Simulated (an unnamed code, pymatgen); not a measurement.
**What cell gives these lines?**

Radiation: Cu Kα1 X-rays, λ = 1.54056 Å. One phase. Its formula is K3Al.

Simulated with pymatgen: kinematic powder X-ray diffraction, neutral independent atoms without anomalous dispersion, Lorentz-polarisation factor of an unpolarised beam without monochromator; no thermal factor. Listed are lines of intensity 1 or more between 10° and 55°.

```
2θ (°)      I
15.370    2.4
21.803    2.2
26.785  100.0
31.026   49.8
34.798    1.2
44.449   33.1
52.658   38.1
```

Q: What are the crystal system, the lattice parameters and the possible space groups?

Take 1/d² = (2 sin θ/λ)² for each line. The values are whole multiples N of one number, 0.030140 Å⁻², so the metric is cubic with N = h² + k² + l².

```
2θ (°)  1/d² (Å⁻²)   N  hkl  a = d√N (Å)
15.370     0.03014   1  100       5.7601
21.803     0.06028   2  110       5.7600
26.785     0.09042   3  111       5.7601
31.026     0.12056   4  200       5.7600
34.798     0.15070   5  210       5.7601
44.449     0.24112   8  220       5.7601
52.658     0.33154  11  311       5.7601
```

Cell: a = 5.7601 Å; volume 191.1 Å³.

In the true structure no condition holds for general hkl: the lattice is primitive. The space group sets no further condition on zones or rows. Absences alone leave P23, Pm-3, P432, P-43m and Pm-3m; intensities must choose among them.

In the model, 1 formula unit of K3Al fills the cell, 47.8 Å³ a site, density 1.25 g/cm³.

The structure behind the pattern is K3Al in Pm-3m (no. 221):

| site | atom | x | y | z |
| --- | --- | --- | --- | --- |
| 3c | K | 1/2 | 1/2 | 0 |
| 1a | Al | 0 | 0 | 0 |

The structure is made up (other elements in a known structure type) and was relaxed with DFT (PBE) in that symmetry; it need not be stable.

Wall times of the underlying runs (K3Al), all on 4 threads of AMD EPYC 9B45 (Zen 5), shared host:

| program | run | level | atoms | k-mesh | cutoff | wall time |
| --- | --- | --- | --- | --- | --- | --- |
| pymatgen | X-ray powder pattern | – | – | – | – | 0.8 s |
| unnamed code | cell relaxation | PBE | 4 | 5×5×5 | 420 eV | 0.93 s |

[Logs are printed without paths, hosts, clocks, repeated set-up lines and the standing remarks that a program may print on its own settings, such as how far it seeks lower states.]

[A formula made up here can match a known compound.]
